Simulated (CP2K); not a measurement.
Consider pyrazole at its PBE geometry (Å).

```xyz
9

C     0.1569    1.0024    0.1168
C     1.2270    0.0949   -0.0625
N     0.7963   -1.1686   -0.1966
N    -0.5493   -1.0658   -0.1031
C    -0.9829    0.2136    0.0863
H     0.2054    2.0763    0.2508
H     2.2926    0.2983   -0.0997
H    -1.1105   -1.9061   -0.1755
H    -2.0354    0.4551    0.1836
```

Method: CP2K XAS_TDP, all-electron GAPW, PBEh(45%), aug-cc-pVDZ, TDA, no relativity.

**Question.** Where do the C K-edge lines lie, and how strong are they?

Leading lines: C1 282.32 eV, C2 282.33 eV and C5 282.52 eV. The leading line of an atom is its first one with 35 % of the strongest within 2.5 eV of its lowest line over the strength cut. 

The first six lines of each atom with a strength over 0.0015:

```
                     atom  energy (eV)  states  strength, one atom
 C1 (bonded to 2 C and H)       282.32       1              0.0469
                                283.86       1              0.0060
                                284.04       1              0.0082
                                284.75       1              0.0022
                                285.54       1              0.0028
                                285.78       1              0.0029
C2 (bonded to C, N and H)       282.33       1              0.0526
                                284.79       1              0.0079
                                284.83       1              0.0055
                                285.38       1              0.0032
                                286.32       1              0.0025
                                286.34       1              0.0017
C5 (bonded to C, N and H)       282.52       1              0.0544
                                284.89       1              0.0120
                                285.90       1              0.0019
                                286.21       1              0.0017
                                286.26       1              0.0016
                                286.67       1              0.0041
```

Lines are vertical, at one geometry, with no vibrational structure. Without a correction of the core level, line positions, and the gaps between valence and Rydberg lines, follow the share of exact exchange. At this level such K lines come out 3 to 6 eV under measured ones. These values hold no scalar relativity, about 0.1 eV for C 1s. Rydberg lines, and the discretised continuum above threshold, depend on the basis and the box.

Run time: 39 s on 4 threads of Arm Neoverse V2, shared host (CP2K, core-level spectrum, PBEh(45%), all-electron, C3H4N2, 9 atoms, basis aug-cc-pVDZ).

[Banner, clock and machine lines of the logs are left out without a mark of their own.]

[Logs are printed without paths, hosts, clocks, repeated set-up lines and the standing remarks that a program may print on its own settings, such as how far it seeks lower states.]

[Hosts, paths, dates, database ids (printed as entryN), source tags and the programs' standing remarks are cut or masked in the printed files.]
